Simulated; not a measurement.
**1T-HgF2 monolayer in a perpendicular field**

Aim: how the 1T-HgF2 monolayer screens a field along its normal, and what the field does to its bands. A positive field points along +c.

Main program and level: unnamed code; plane-wave DFT, PBE-D3(BJ), built-in PAW (set soft_1); PAW set soft_1.

### Step 1. Set-up

The cell holds 3 atoms: 2 F and 1 Hg. Cell: a = 2.568 Å, b = 2.568 Å, c = 35.393 Å, α = 90.0°, β = 90.0°, γ = 120.0°. Vacuum lies along c.

As a file:

```cif
data_structure
_symmetry_space_group_name_H-M 'P 1'
_symmetry_Int_Tables_number 1
_cell_length_a 2.5682
_cell_length_b 2.5682
_cell_length_c 35.3926
_cell_angle_alpha 90.000
_cell_angle_beta 90.000
_cell_angle_gamma 120.000
_cell_volume 202.16
loop_
_atom_site_label
_atom_site_type_symbol
_atom_site_fract_x
_atom_site_fract_y
_atom_site_fract_z
_atom_site_occupancy
F1 F 0.66667 0.33333 0.46902 1
Hg2 Hg 0.00000 0.00000 0.50000 1
F3 F 0.33333 0.66667 0.53098 1
```

### Step 2. Relaxing the slab

The starting cell is a guess, so the in-plane lattice and the atoms are relaxed first, with the slab cut off from its images along the normal.

Contents of input.yaml:

```yaml
crystal:
  lattice:
    - [2.568164, 0.0, 0.0]
    - [-1.284082, 2.2240952651, 0.0]
    - [0.0, 0.0, 35.3925758558]
  atoms:
    - { symbol: F, position: [0.6666666667, 0.3333333333, 0.4690249183] }
    - { symbol: Hg, position: [0.0, 0.0, 0.5] }
    - { symbol: F, position: [0.3333333333, 0.6666666667, 0.5309750817] }
  periodic: [true, true, false]
kpoints:
  mp_grid: { grid: [12, 12, 1] }
hamiltonian:
  xc: pbe
  dispersion: d3bj
  pseudopotentials: { kind: paw, paw: { folder: soft_1 } }
scf:
  occupations: { method: fermi_dirac, width: 0.05 }
  convergence: { dr2_threshold: 1.0e-09 }
relax:
  f_tol: 0.004
  max_steps: 90
  cell: {}
output:
  write_potential: true
  write_density: true
  volumetric_format: npy
```

On the command line:

```
dft run input.yaml --threads 2 --pin off --max-ram 3072MiB --backend cpu --events-out ev --progress --plain --runs-dir out
```

Numbers of over 12 decimals in the logs are rounded to 6 here.

The log of the run:

```text
Warning: relax.cell: scf.convergence.dr2_threshold = 1e-9 eV is looser than the 2.01804256465e-10 eV advised for a relaxation that steers and ends on the stress (1e-10 eV for each atom of the cell: 3, times the square of relax.cell.stress_2d_tol = 0.05 N/m over 12.2 Å (the atoms' height at the walk's start and 5 Å past either face), 4.101e-2 GPa, over a crystal's default 0.05). What an SCF threshold leaves in a stress goes as its square root, and in the free energy as the threshold itself, and one threshold admits the most on a small cell: [figures from the program's tests cut] Set scf.convergence.dr2_threshold to 2.01804256465e-10 eV or tighter. [rest of the remark cut]
Engine: dft, aarch64-unknown-linux-gnu
Pseudopotentials: kind: paw
Pseudopotential: F, paw, valence charge 7, recommended cutoff 420 eV (normal), soft_1/F.paw
Pseudopotential: Hg, paw, valence charge 20, recommended cutoff 420 eV (normal), soft_1/Hg.paw
Functional definition: PBE
  parameter kappa = 0.804
  parameter beta = 0.066725
  exchange = pbe_x(kappa = kappa, mu = beta*pi^2/3)
  correlation = pbe_c(beta = beta)
Crystal: 3 atoms, lattice volume = 202.157 Å³
Basis set: ecut = 420 eV, 4037 PW (Γ), exchange–correlation on 36×36×480 points (8 copies of the dense FFT grid, shifted against one another)
Bands: 21, of which v1, the nominal top of the filled ones, is band 17 counted from 1 (16 counted from 0)
Symmetry: 12 space group operations
Space group: P-3m1 (ITA 164), of the structure as read, at distance tolerance 5.9e-5 Å
k-points: 19 of 144
Non-local potential: F, projectors of the file, l = 0: 2, l = 1: 2, l = 2: 1
Non-local potential: Hg, projectors of the file, l = 0: 3, l = 1: 2, l = 2: 2, l = 3: 1
PAW form: soft (Blöchl's): semilocal exchange-correlation on the pseudo side does not see the compensation charge
PAW one-centre angular grid: F, 110 points (default); XC on 64 Gauss nodes
PAW one-centre angular grid: Hg, 590 points (default); XC on 64 Gauss nodes
Initial density: superposition of atomic densities (neutral atoms: chi_scale 0, normalization atom)
Initial wavefunctions: pseudopotential atomic-orbital guess
Functional: x = pbe(κ = 0.804, μ = 0.219515), c = pbe(β = 0.066725)
SCF iter   1: F=—  HF=-15418.303188 eV  |F-HF|=—  |Δ(HF+E_count)|=         —  Δρ=6.51e-2  dr2=5.63e0  ethr=3.10e-3  ⟨swp⟩=14.1  Hψ=3674  notcnv=0
preconditioner: auto → Resta (q_TF=auto, 2.027 Å⁻¹)  ε∞=1.5  [insulator: Δε(μ)=1.729 eV  Ē_g=18.750 eV  σ=0.050 eV  W_gap=1.00  n_scr=22 (ndim 8)  ℏωp=13.3 eV  f_vac=0.855  D(μ)=0.00/eV (n_scr^D=0)  ε∞_Penn≈1.5  vacuum switching on, ρ_ref=2.5e-2 e/Å³]
SCF iter   2: F=—  HF=-15416.335687 eV  |F-HF|=—  |Δ(HF+E_count)|=    1.97e0  Δρ=1.90e-2  dr2=2.81e-1  ethr=3.10e-3  ⟨swp⟩=5.9  Hψ=1556  notcnv=0
SCF iter   3: F=—  HF=-15416.246544 eV  |F-HF|=—  |Δ(HF+E_count)|=   8.91e-2  Δρ=5.82e-3  dr2=3.42e-2  ethr=8.25e-4  ⟨swp⟩=4.3  Hψ=1300  notcnv=0
SCF iter   4: F=—  HF=-15416.240264 eV  |F-HF|=—  |Δ(HF+E_count)|=   6.28e-3  Δρ=1.94e-3  dr2=3.30e-3  ethr=1.01e-4  ⟨swp⟩=4.5  Hψ=963  notcnv=0
SCF iter   5: F=—  HF=-15416.240136 eV  |F-HF|=—  |Δ(HF+E_count)|=   1.28e-4  Δρ=2.58e-4  dr2=4.52e-5  ethr=9.72e-6  ⟨swp⟩=3.8  Hψ=1041  notcnv=0
SCF iter   6: F=—  HF=-15416.240096 eV  |F-HF|=—  |Δ(HF+E_count)|=   3.92e-5  Δρ=5.80e-5  dr2=3.06e-6  ethr=1.33e-7  ⟨swp⟩=4.1  Hψ=1019  notcnv=0
SCF iter   7: F=—  HF=-15416.240068 eV  |F-HF|=—  |Δ(HF+E_count)|=   2.82e-5  Δρ=6.64e-6  dr2=5.68e-8  ethr=8.99e-9  ⟨swp⟩=3.5  Hψ=994  notcnv=0
SCF iter   8: F=—  HF=-15416.240068 eV  |F-HF|=—  |Δ(HF+E_count)|=   3.75e-9  Δρ=1.91e-6  dr2=3.07e-9  ethr=1.67e-10  ⟨swp⟩=4.1  Hψ=1129  notcnv=0
SCF iter   9: F=-15416.240068 eV  HF=-15416.240068 eV  |F-HF|=3.57e-10  |Δ(HF+E_count)|=  1.84e-10  Δρ=4.26e-7  dr2=1.75e-10  ethr=2.94e-12  ⟨swp⟩=14.7  Hψ=3848  notcnv=0
SCF 1 converged in 9 iterations: F = -15416.240068 eV  dr2 = 1.75e-10
  greatest PAW one-centre occupation: 1.003 electrons in one spin orbital (limit 2), on the Hg atom at site 1 (counted from 0), in its partial waves of l = 1
relax step   1: F+E_penalty+E_count = -15416.24006825 eV  Δ(F+E_penalty+E_count) = +0.000e0 eV  max|allowed force component| = 2.045e1 eV/Å  Δτ_max = 0.0000 Å  P = +156.201 N/m  Ω = 202.157 Å³  fix = [c, alpha, beta]  reactions: c +0.000 N/m  (9 SCF iters, accepted)
Crystal: 3 atoms, lattice volume = 212.216 Å³
Basis set: ecut = 420 eV, 4265 PW (Γ), exchange–correlation on 36×36×480 points (8 copies of the dense FFT grid, shifted against one another)
Initial density: handed on by an earlier stage of this run
Initial wavefunctions: those handed on with the density
iter 1 solved again at ethr=1.75e-3 eV; its pass at ethr=3.10e-3 eV (dr2=5.94e-1 eV) is discarded
SCF iter   1: F=—  HF=-15424.352309 eV  |F-HF|=—  |Δ(HF+E_count)|=         —  Δρ=1.93e-2  dr2=5.91e-1  ethr=1.75e-3  ⟨swp⟩=1.4  Hψ=3580  notcnv=0
preconditioner: auto → Resta (q_TF=auto, 2.011 Å⁻¹)  ε∞=1.6  [insulator: Δε(μ)=1.392 eV  Ē_g=16.644 eV  σ=0.050 eV  W_gap=1.00  n_scr=22 (ndim 8)  ℏωp=13.0 eV  f_vac=0.849  D(μ)=0.00/eV (n_scr^D=0)  ε∞_Penn≈1.6  vacuum switching on, ρ_ref=2.0e-2 e/Å³]
SCF iter   2: F=—  HF=-15424.121619 eV  |F-HF|=—  |Δ(HF+E_count)|=   2.31e-1  Δρ=5.63e-3  dr2=3.40e-2  ethr=1.74e-3  ⟨swp⟩=4.9  Hψ=1066  notcnv=0
SCF iter   3: F=—  HF=-15424.112854 eV  |F-HF|=—  |Δ(HF+E_count)|=   8.76e-3  Δρ=1.19e-3  dr2=1.09e-3  ethr=1.00e-4  ⟨swp⟩=5.1  Hψ=1303  notcnv=0  defer=1
SCF iter   4: F=—  HF=-15424.113127 eV  |F-HF|=—  |Δ(HF+E_count)|=   2.73e-4  Δρ=4.22e-4  dr2=2.22e-4  ethr=3.21e-6  ⟨swp⟩=3.9  Hψ=1066  notcnv=0
SCF iter   5: F=—  HF=-15424.113102 eV  |F-HF|=—  |Δ(HF+E_count)|=   2.50e-5  Δρ=2.29e-4  dr2=6.64e-5  ethr=6.54e-7  ⟨swp⟩=3.5  Hψ=906  notcnv=0
SCF iter   6: F=—  HF=-15424.113200 eV  |F-HF|=—  |Δ(HF+E_count)|=   9.76e-5  Δρ=6.80e-5  dr2=4.20e-6  ethr=1.95e-7  ⟨swp⟩=3.9  Hψ=867  notcnv=0
SCF iter   7: F=—  HF=-15424.113213 eV  |F-HF|=—  |Δ(HF+E_count)|=   1.35e-5  Δρ=1.38e-5  dr2=1.57e-7  ethr=1.24e-8  ⟨swp⟩=3.9  Hψ=1018  notcnv=0
SCF iter   8: F=—  HF=-15424.113186 eV  |F-HF|=—  |Δ(HF+E_count)|=   2.73e-5  Δρ=1.50e-6  dr2=2.23e-9  ethr=4.62e-10  ⟨swp⟩=3.8  Hψ=1043  notcnv=0
SCF iter   9: F=-15424.113186 eV  HF=-15424.113186 eV  |F-HF|=6.91e-11  |Δ(HF+E_count)|=   2.09e-9  Δρ=2.36e-7  dr2=4.39e-11  ethr=2.94e-12  ⟨swp⟩=14.4  Hψ=3825  notcnv=0
SCF 2 converged in 9 iterations: F = -15424.113186 eV  dr2 = 4.39e-11
  greatest PAW one-centre occupation: 1.001 electrons in one spin orbital (limit 2), on the Hg atom at site 1 (counted from 0), in its partial waves of l = 1
[...]
relax step  20: F+E_penalty+E_count = -15431.02525668 eV  Δ(F+E_penalty+E_count) = -2.261e-2 eV  max|allowed force component| = 1.825e-3 eV/Å  Δτ_max = 0.0000 Å  P = +0.260 N/m  Ω = 408.597 Å³  fix = [c, alpha, beta]  reactions: c +0.000 N/m  stress off target by 2.60e-1 N/m on what of the cell is left free  SCF on the basis re-selected at this cell (its energy is not comparable with the rows above)  (8 SCF iters)
relax step  21: F+E_penalty+E_count = -15431.02538662 eV  Δ(F+E_penalty+E_count) = -1.299e-4 eV  max|allowed force component| = 5.606e-3 eV/Å  Δτ_max = 0.0087 Å  P = +0.046 N/m  Ω = 411.583 Å³  energy of the carried Pulay correction = -7.059e-4 eV  fix = [c, alpha, beta]  reactions: c +0.000 N/m  (7 SCF iters, accepted)
relax step  22: F+E_penalty+E_count = -15431.02521426 eV  Δ(F+E_penalty+E_count) = +1.724e-4 eV  max|allowed force component| = 7.471e-3 eV/Å  Δτ_max = 0.0060 Å  P = +0.039 N/m  Ω = 412.516 Å³  energy of the carried Pulay correction = -9.363e-4 eV  fix = [c, alpha, beta]  reactions: c +0.000 N/m  (6 SCF iters, accepted)
relax step  23: F+E_penalty+E_count = -15431.02509170 eV  Δ(F+E_penalty+E_count) = +1.226e-4 eV  max|allowed force component| = 5.827e-3 eV/Å  Δτ_max = 0.0012 Å  P = -0.043 N/m  Ω = 413.005 Å³  energy of the carried Pulay correction = -1.059e-3 eV  fix = [c, alpha, beta]  reactions: c -0.000 N/m  (6 SCF iters, accepted)
relax step  24: F+E_penalty+E_count = -15431.02516950 eV  Δ(F+E_penalty+E_count) = -7.780e-5 eV  max|allowed force component| = 9.648e-5 eV/Å  Δτ_max = 0.0004 Å  P = -0.004 N/m  Ω = 412.747 Å³  energy of the carried Pulay correction = -9.943e-4 eV  fix = [c, alpha, beta]  reactions: c -0.000 N/m  (5 SCF iters, accepted)
iter 1 solved again at ethr=1.74e-6 eV; its pass at ethr=3.10e-3 eV (dr2=5.92e-4 eV) is discarded
SCF iter   1: F=—  HF=-15431.024130 eV  |F-HF|=—  |Δ(HF+E_count)|=         —  Δρ=7.30e-5  dr2=9.33e-7  ethr=1.74e-6  ⟨swp⟩=4.5  Hψ=4186  notcnv=0
eigensolver tolerance schedule: the retry pair's looser diagonalisation over-reported the residual by 633.46 of it (diagonalisation noise at 0.55 of the residual, at the tolerance the schedule requests for it); recorded, not acted on — ethr = c·dr2/N_el stays at c = 1.0e-1
preconditioner: auto → Resta (q_TF=auto, 1.800 Å⁻¹)  ε∞=1.5  [insulator: Δε(μ)=1.852 eV  Ē_g=13.202 eV  σ=0.050 eV  W_gap=1.00  n_scr=20 (ndim 8)  ℏωp=9.3 eV  f_vac=0.866  D(μ)=0.00/eV (n_scr^D=0)  ε∞_Penn≈1.5  vacuum switching on, ρ_ref=1.3e-2 e/Å³]
SCF iter   2: F=—  HF=-15431.025476 eV  |F-HF|=—  |Δ(HF+E_count)|=   1.35e-3  Δρ=3.59e-5  dr2=3.57e-7  ethr=2.74e-9  ⟨swp⟩=4.2  Hψ=1165  notcnv=0
SCF iter   3: F=—  HF=-15431.025999 eV  |F-HF|=—  |Δ(HF+E_count)|=   5.23e-4  Δρ=1.65e-5  dr2=9.41e-8  ethr=1.05e-9  ⟨swp⟩=2.7  Hψ=697  notcnv=0
SCF iter   4: F=—  HF=-15431.026230 eV  |F-HF|=—  |Δ(HF+E_count)|=   2.31e-4  Δρ=8.16e-7  dr2=8.07e-10  ethr=2.94e-12  ⟨swp⟩=19.3  Hψ=4430  notcnv=0
iter 5 met the thresholds in force, and the SCF goes on: an eigenvalue changes by 1.99 meV, over its tolerance of 1.04 meV (output.eigenvalues, Limitations)
SCF iter   5: F=-15431.026233 eV  HF=-15431.026232 eV  |F-HF|=2.13e-7  |Δ(HF+E_count)|=   2.36e-6  Δρ=1.94e-7  dr2=7.60e-11  ethr=2.37e-12  ⟨swp⟩=12.1  Hψ=3013  notcnv=0
iter 6 met the thresholds in force, and the SCF goes on: an eigenvalue changes by 3.37 meV, over its tolerance of 1.01 meV (output.eigenvalues, Limitations)
SCF iter   6: F=-15431.026233 eV  HF=-15431.026233 eV  |F-HF|=1.03e-8  |Δ(HF+E_count)|=   2.03e-7  Δρ=3.50e-8  dr2=4.00e-12  ethr=1.00e-12  ⟨swp⟩=9.1  Hψ=2718  notcnv=0
Mixer restart at iter 6: flushing history
SCF iter   7: F=-15431.026233 eV  HF=-15431.026233 eV  |F-HF|=7.09e-11  |Δ(HF+E_count)|=   1.03e-8  Δρ=3.22e-8  dr2=5.18e-12  ethr=1.00e-12  ⟨swp⟩=7.8  Hψ=2324  notcnv=0
SCF 25 converged in 7 iterations: F = -15431.026233 eV  dr2 = 5.18e-12
relax step  25: F+E_penalty+E_count = -15431.02623261 eV  Δ(F+E_penalty+E_count) = -1.063e-3 eV  max|allowed force component| = 1.682e-4 eV/Å  Δτ_max = 0.0000 Å  P = +0.003 N/m  Ω = 412.747 Å³  fix = [c, alpha, beta]  reactions: c +0.000 N/m  stress off target by 3.12e-3 N/m on what of the cell is left free  SCF on the basis re-selected at this cell (its energy is not comparable with the rows above)  (7 SCF iters)
basis re-selected at this cell: Δ(F+E_penalty+E_count) = -1.063e-3 eV, ΔP = +0.007 N/m vs the last step (what re-selecting the basis moved, of the pressure what is left beyond the Pulay correction that the steps carried, after the strain that the cell walked since its last selection, with what the two solves' SCF thresholds leave and, on support functions, any second-order correction that the steps lacked; it is no m [...]
WARN: The output density's exchange-correlation potential varies sharply where the density is thin. Do not read a vacuum level from v_tot or v_xc, or from such a field of the output density. On a cell that repeats whose density bears no net charge and no dipole along the vacuum's axis use v_es (v_loc + v_h of the components); under efield.dipole_correction with no amplitude use v_es + v_field, which holds any externa [...]
SCF converged after 7 iterations
an eigenvalue changed by more than its tolerance at an iteration that met the thresholds in force, so the SCF went on 2 times, its first undamped step at iteration 6: the last check found none over its tolerance
Free energy (F): -15431.026233 eV
Harris-Foulkes:  -15431.026233 eV  (|F-HF|=7.09e-11)
Internal energy: -15431.026233 eV  (E = F + TS)
E sigma→0 (E₀):  -15431.026233 eV
Fermi energy:    -7.194984 eV
--- Per-component energies (eV) ---
  E_band       = -1005.180826
  E_kinetic    = 966.269486
  E_local      = -75111.011200  (includes V_loc(G=0)·N_el)
  E_nonlocal   = 259.691500
  E_hartree    = 36960.764116
  E_xc         = -361.140784
  E_vxc        = -442.739649  (∫ρ·V_xc dr)
  E_paw        = -10366.523297  (= ΣΔE_a)
  E_vpaw       = -598.921525  (= ΣTr[D̂ρ^β])
  E_aug_tail   = 0.002167  (compensation charges beyond the density's cutoff)
  E_ewald      = 32221.168738
  E_disp       = -0.246960  (pairwise vdW)
  E_smearing   = -0.000000  (= −TS)
  E_closure    = -0.000000  (closes the sum)
  Σ components = -15431.026233   (vs F -15431.026233, Δ=0.00e0)
--- Forces (eV/Å), atoms counted from 1 ---
  atom   1  F     -0.00000000     0.00000000    -0.00016822
  atom   2  Hg     0.00000000     0.00000000     0.00000000
  atom   3  F      0.00000000    -0.00000000     0.00016822
  max |Σ_I F_I| component: 6.94e-18 eV/Å
--- 2D stress c σ (N/m, compression-positive) ---
        0.003123       0.000000       0.000000
        0.000000       0.003123      -0.000000
        0.000000      -0.000000       0.000000
  P = ½ c Tr σ = 0.0031 N/m
--- Band table (eV; the first three rows and the last of 19) ---
  k-point 0: bands = [... 13 lower, -10.0763, -9.7110, -8.1749, -8.1749, -6.3231, -1.7281 (-1.7281°), -0.1741, 0.0936]
  k-point 1: bands = [... 13 lower, -9.8544, -9.6784, -8.2786, -8.2018, -6.1545, -1.5948 (-1.5948°), -0.0812, 0.1990]
  k-point 2: bands = [... 13 lower, -9.7749, -9.6070, -8.5413, -8.2642, -5.6934, -1.2251 (-1.2251°), 0.1916, 0.5137]
  k-point 18: bands = [... 13 lower, -10.1330, -10.1330, -8.7912, -8.7912, -3.3019, 1.5661, 1.7929, 1.7929]
  ° read free of the cell's end (the report's vacuum.weakly_bound_levels)
--- Relaxed structure (21 steps of the walk, 21 accepted, 4 SCFs on fresh bases) ---
  F+E_penalty+E_count = -15431.02623261 eV   max|allowed force component| = 1.682e-4 eV/Å   (the final SCF, on the basis selected at the relaxed cell)
  cell:  # Å, volume = 412.7475 Å³
    - [3.669618, 0, 0]
    - [-1.834809, 3.177982, 0]
    - [0, 0, 35.3925758558]
  atoms:
    - { symbol: F, position: [0.666667, 0.333333, 0.471437] }
    - { symbol: Hg, position: [0, 0, 0.5] }
    - { symbol: F, position: [0.333333, 0.666667, 0.528563] }
```

It took 89 s on 2 threads of Arm Neoverse V1, shared host; peak memory 0.62 GiB; 2.9 min of CPU time.

Relaxation path (22 of 25):

```tsv
step	energy less that of the first step (eV)	largest force component (eV/Å)	volume (Å³)
1	0.0000	20.4451	202.16
2	-7.8731	10.1604	212.22
3	-11.6697	3.8237	229.43
4	-12.9302	1.4743	251.09
6	-13.4160	0.0455	285.58
7	-13.4168	0.0251	284.62
8	-13.4169	0.0000	284.45
9*	-13.8698	0.0194	284.45
10	-14.1730	0.0271	308.34
11	-14.3841	0.1077	333.27
12	-14.4859	0.1023	359.06
14	-14.4907	0.0080	367.23
15	-14.4907	0.0034	367.34
16*	-14.6736	0.0040	367.34
17	-14.7421	0.0132	386.62
18	-14.7592	0.0119	412.78
19	-14.7626	0.0005	408.60
20*	-14.7852	0.0018	408.60
22	-14.7851	0.0075	412.52
23	-14.7850	0.0058	413.00
24	-14.7851	0.0001	412.75
25*	-14.7862	0.0002	412.75
```

Relaxation steps marked * repeat the geometry before them on a plane-wave basis chosen anew for their cell, so energy and pressure can jump there. Other such steps can lie between the rows shown.

Forces are held to the 12 operations that the run works with; a distortion that breaks them can't arise in this run.

```tsv
cell as run	before	after	change
a (Å)	2.568	3.670	+42.9 %
b (Å)	2.568	3.670	+42.9 %
```

The atoms that moved most (Å, along periodic axes as changes of fractional coordinates times the final cell, across vacuum about the mean position):

```tsv
atom	dx	dy	dz	length
F3	0.000	0.000	-0.085	0.085
F1	0.000	0.000	0.085	0.085
```

The relaxed structure:

```xyz
3
Lattice="3.6696 0.0000 0.0000 -1.8348 3.1780 0.0000 0.0000 0.0000 35.3926" Properties=species:S:1:pos:R:3
F     1.8348    1.0593   16.6854
Hg    0.0000    0.0000   17.6963
F     0.0000    2.1187   18.7072
```

Numbers from this step:

```
gap on the k-mesh : 1.852 eV
```

The lattice constant a goes from 2.568 to 3.670 Å.

(Continued in part 2 of 2.)

[Logs are printed without paths, hosts, clocks, repeated set-up lines and the standing remarks that a program may print on its own settings, such as how far it seeks lower states.]

[Hosts, paths, dates, database ids (printed as entryN), source tags and the programs' standing remarks are cut or masked in the printed files.]

[Maps of the electrostatic potential energy from the program leave out the sawtooth potential of an applied field or a dipole correction, so their vacuum need not be flat; planar profiles and work functions include it.]
